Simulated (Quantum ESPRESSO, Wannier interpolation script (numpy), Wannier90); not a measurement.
# Spin Hall response of 1T MoSSe monolayer, part 2 of 3

Aim: the intrinsic spin Hall conductivity of 1T MoSSe monolayer and its change with filling.

Quantum ESPRESSO and Wannier90; PBE, plane waves, spinors with spin–orbit coupling; Wannier interpolation.

So far. Step 3 (Relaxation): Over 7 geometries the lattice constant goes from 3.224 to 3.219 Å and the thickness between the outer atoms from 3.32 to 3.33 Å; the total force ends at 0.013 eV/Å. Step 4 (Self-consistent run): The run, held to time reversal, converged; its Fermi energy lies at 1.96 eV on this program's zero.

### 8. Wannier90

Level of this step: PBE plane-wave DFT on spinors with spin-orbit coupling, PseudoDojo norm-conserving fully relativistic potentials; Wannier functions (Wannier90).

The subspace is chosen for smoothness across the zone with the frozen states kept; with no localisation steps the functions are the projections of the trial orbitals on that subspace.

The input, w.win:

```
num_wann = 28
num_bands = 94
exclude_bands = 1-18
dis_win_max = 23.96
dis_froz_max = 5.04
dis_num_iter = 40
dis_conv_tol = 1e-7
dis_mix_ratio = 0.8
num_iter = 0
conv_tol = 1e-6
conv_window = 4
num_print_cycles = 50
guiding_centres = true
spinors = true
spn_formatted = true
write_u_matrices = true
begin projections
f=0.000000,0.000000,0.505119:s;d
f=0.333333,0.666667,0.601084:s;p
f=0.666667,0.333333,0.393798:s;p
end projections
begin unit_cell_cart
ang
 3.21901352 0.00000000 0.00000000
 -1.60950676 2.78774748 0.00000000
 0.00000000 0.00000000 16.07000000
end unit_cell_cart
begin atoms_frac
Mo 0.00000000 0.00000000 0.50511865
S 0.33333333 0.66666667 0.60108355
Se 0.66666667 0.33333333 0.39379780
end atoms_frac
mp_grid = 5 5 1
begin kpoints
 0.0000000000 0.0000000000 0.0000000000
 0.0000000000 0.2000000000 0.0000000000
 0.0000000000 0.4000000000 0.0000000000
 ... (the rest of the uniform mesh)
end kpoints
```

Launch:

```console
$ OMP_NUM_THREADS=1 mpirun -n 4 wannier90.x w > wannier90.out
```

The program printed:

```text
[excerpt: banners, tables of k-points and intermediate centres left out]
                                    SYSTEM
                                    ------
                              Lattice Vectors (Ang)
                    a_1     3.219014   0.000000   0.000000
                    a_2    -1.609507   2.787747   0.000000
                    a_3     0.000000   0.000000  16.070000
                   Unit Cell Volume:     144.20892  (Ang^3)
                        Reciprocal-Space Vectors (Ang^-1)
                    b_1     1.951898   1.126929  -0.000000
                    b_2     0.000000   2.253857   0.000000
                    b_3     0.000000  -0.000000   0.390989
 *----------------------------------------------------------------------------*
 |   Site       Fractional Coordinate          Cartesian Coordinate (Ang)     |
 +----------------------------------------------------------------------------+
 | mo   1   0.00000   0.00000   0.50512   |    0.00000   0.00000   8.11726    |
 | s    1   0.33333   0.66667   0.60108   |   -0.00000   1.85850   9.65941    |
 | se   1   0.66667   0.33333   0.39380   |    1.60951   0.92925   6.32833    |
 *----------------------------------------------------------------------------*
                                ------------
[... cut ...]
  WF centre and spread   10  ( -0.000000, -0.030341,  8.124665 )     1.33692556
  WF centre and spread   11  (  0.000000,  0.030577,  8.124665 )     1.33693749
  WF centre and spread   12  (  0.000000,  0.030577,  8.124665 )     1.33693749
  WF centre and spread   13  ( -0.000015,  1.858507,  9.628887 )     1.16214725
  WF centre and spread   14  ( -0.000015,  1.858507,  9.628887 )     1.16214725
  WF centre and spread   15  ( -0.000001,  1.858499,  9.610951 )     1.80399936
  WF centre and spread   16  ( -0.000001,  1.858499,  9.610951 )     1.80399936
  WF centre and spread   17  (  0.000015,  1.873864,  9.588921 )     1.64772440
  WF centre and spread   18  (  0.000015,  1.873864,  9.588921 )     1.64772440
  WF centre and spread   19  ( -0.000000,  1.842415,  9.588922 )     1.64773447
  WF centre and spread   20  ( -0.000000,  1.842415,  9.588922 )     1.64773447
  WF centre and spread   21  (  1.609521,  0.929241,  6.335654 )     1.02227980
  WF centre and spread   22  (  1.609521,  0.929241,  6.335654 )     1.02227980
  WF centre and spread   23  (  1.609507,  0.929249,  6.301090 )     1.65388931
  WF centre and spread   24  (  1.609507,  0.929249,  6.301090 )     1.65388931
  WF centre and spread   25  (  1.609493,  0.992674,  6.270465 )     1.54060742
  WF centre and spread   26  (  1.609493,  0.992674,  6.270465 )     1.54060742
  WF centre and spread   27  (  1.609507,  0.863483,  6.270469 )     1.54070210
  WF centre and spread   28  (  1.609507,  0.863483,  6.270469 )     1.54070210
  Sum of centres and spreads ( 12.876024, 22.297033,222.630719 )    42.69670845
         Spreads (Ang^2)       Omega I      =    31.038374723
        ================       Omega D      =     0.086012235
                               Omega OD     =    11.572321511
    Final Spread (Ang^2)       Omega Total  =    42.696708470
 Writing checkpoint file w.chk... done
 *---------------------------------------------------------------------------*
 |                               PLOTTING                                    |
 *---------------------------------------------------------------------------*
 *===========================================================================*
 *===========================================================================*
 All done: wannier90 exiting
```

Wannier90's subspace iteration was stopped at its cap, which is common practice; the check of the interpolation is the first test of the model.

Read from the output:

```
gauge-invariant spread : 31.04 Å²
diagonal spread        : 0.08601 Å²
off-diagonal spread    : 11.57 Å²
total spread           : 42.70 Å²
```

### 9. Check of the interpolation

Before any sum the model is held against the path.

The input, w.win:

```
(the same file with)
geninterp = true
```

Launch:

```console
$ OMP_NUM_THREADS=1 postw90.x w > geninterp.out
```

The program printed:

```text
[excerpt: banners, tables of k-points and intermediate centres left out]
                                    SYSTEM
                                    ------
                              Lattice Vectors (Ang)
                    a_1     3.219014   0.000000   0.000000
                    a_2    -1.609507   2.787747   0.000000
                    a_3     0.000000   0.000000  16.070000
                   Unit Cell Volume:     144.20892  (Ang^3)
                        Reciprocal-Space Vectors (Ang^-1)
                    b_1     1.951898   1.126929  -0.000000
                    b_2     0.000000   2.253857   0.000000
                    b_3     0.000000  -0.000000   0.390989
 *----------------------------------------------------------------------------*
 |   Site       Fractional Coordinate          Cartesian Coordinate (Ang)     |
 +----------------------------------------------------------------------------+
 | mo   1   0.00000   0.00000   0.50512   |    0.00000   0.00000   8.11726    |
 | s    1   0.33333   0.66667   0.60108   |   -0.00000   1.85850   9.65941    |
 | se   1   0.66667   0.33333   0.39380   |    1.60951   0.92925   6.32833    |
 *----------------------------------------------------------------------------*
 *-------------------------------- POSTW90 -----------------------------------*
 |  Number of Wannier Functions               :                28             |
 |  Number of electrons per state             :                 1             |
 |  Scissor shift applied to conduction bands :             0.000             |
 |  Number of valence bands                   :       not defined             |
 |  Fermi energy (eV)                         :             0.000             |
 |  Output verbosity (1=low, 5=high)          :                 1             |
[... cut ...]
 *----------------------------------------------------------------------------*
 *----------------------------------------------------------------------------*
 *------------------------Generic Band Interpolation--------------------------*
 |  Compute Properties at given k-points      :                 T             |
 |  Calculate band gradients                  :                 F             |
 |  Write data into a single file             :                 T             |
 *----------------------------------------------------------------------------*
 *---------------------------------- K-MESH ----------------------------------*
 +----------------------------------------------------------------------------+
 |                    Distance to Nearest-Neighbour Shells                    |
 |                    ------------------------------------                    |
 |          Shell             Distance (Ang^-1)          Multiplicity         |
 |          -----             -----------------          ------------         |
 +----------------------------------------------------------------------------+
 | The b-vectors are chosen automatically                                     |
 | The following shells are used:                       1,  2                 |
 +----------------------------------------------------------------------------+
 |                        Shell   # Nearest-Neighbours                        |
 |                        -----   --------------------                        |
 |                          1               2                                 |
 |                          2               6                                 |
 +----------------------------------------------------------------------------+
 | Completeness relation is fully satisfied [Eq. (B1), PRB 56, 12847 (1997)]  |
 +----------------------------------------------------------------------------+
 |                  b_k Vectors (Ang^-1) and Weights (Ang^2)                  |
 |                  ----------------------------------------                  |
 |            No.         b_k(x)      b_k(y)      b_k(z)        w_b           |
 |            ---        --------------------------------     --------        |
 +----------------------------------------------------------------------------+
 |                           b_k Directions (Ang^-1)                          |
 |                           -----------------------                          |
 |            No.           x           y           z                         |
 |            ---        --------------------------------                     |
 +----------------------------------------------------------------------------+
 Reading restart information from file w.chk :
 written on   at 00:44:56 ... done
 *---------------------------------------------------------------------------*
 |                      Generic Band Interpolation routines                  |
 *---------------------------------------------------------------------------*
 |                                All done.                                  |
 *---------------------------------------------------------------------------*
 *===========================================================================*
 *===========================================================================*
 All done: postw90 exiting
```

Wannier model against the run's bands. Electronic bands along the path, in eV, zero at the Fermi level; # counts the bands kept:

```
  point    #11    #12    #13    #14   #15   #16   #17   #18
      Γ  -0.75  -0.75  -0.74  -0.74  0.24  0.24  0.48  0.48
halfway  -1.52  -1.50  -1.36  -1.36  0.46  0.47  0.96  0.97
      M  -1.95  -1.95  -1.17  -1.17  1.10  1.10  1.49  1.49
halfway  -2.83  -2.82  -0.63  -0.60  0.96  0.99  1.38  1.42
      K  -3.74  -3.73   0.23   0.32  0.46  0.56  1.00  1.01
halfway  -2.12  -2.04  -0.79  -0.72  0.04  0.15  1.17  1.22
      Γ  -0.75  -0.75  -0.74  -0.74  0.24  0.24  0.48  0.48
```

The same for DFT:

| point | #11 | #12 | #13 | #14 | #15 | #16 | #17 | #18 |
| --- | --- | --- | --- | --- | --- | --- | --- | --- |
| Γ | -0.75 | -0.75 | -0.74 | -0.74 | 0.24 | 0.24 | 0.48 | 0.48 |
| M | -1.98 | -1.98 | -1.22 | -1.22 | 1.16 | 1.16 | 1.65 | 1.65 |
| K | -3.71 | -3.70 | 0.20 | 0.29 | 0.43 | 0.53 | 0.92 | 0.93 |
| Γ | -0.75 | -0.75 | -0.74 | -0.74 | 0.24 | 0.24 | 0.48 | 0.48 |

Numbers from this step:

| Property | Result |
| --- | --- |
| miss along the path near the Fermi energy, r.m.s. | 0.0333 eV |
| miss along the path near the Fermi energy, largest | 0.1633 eV |

[end of part 2 of 3]

[Logs and program files are shortened in this print: banners, set-up blocks, solver, clock and traceback lines can be left out without a mark of their own.]

[Logs are printed without paths, hosts, clocks, repeated set-up lines and the standing remarks that a program may print on its own settings, such as how far it seeks lower states.]

[Hosts, paths, dates, database ids (printed as entryN), source tags and the programs' standing remarks are cut or masked in the printed files.]

[Where a cell is said to come from a database of computed structures, the database is the Materials Project.]

[Lattice constants of own cells that a recipe calls measured were typed without a cited source.]

[This study's Quantum ESPRESSO runs used version 7.5.]
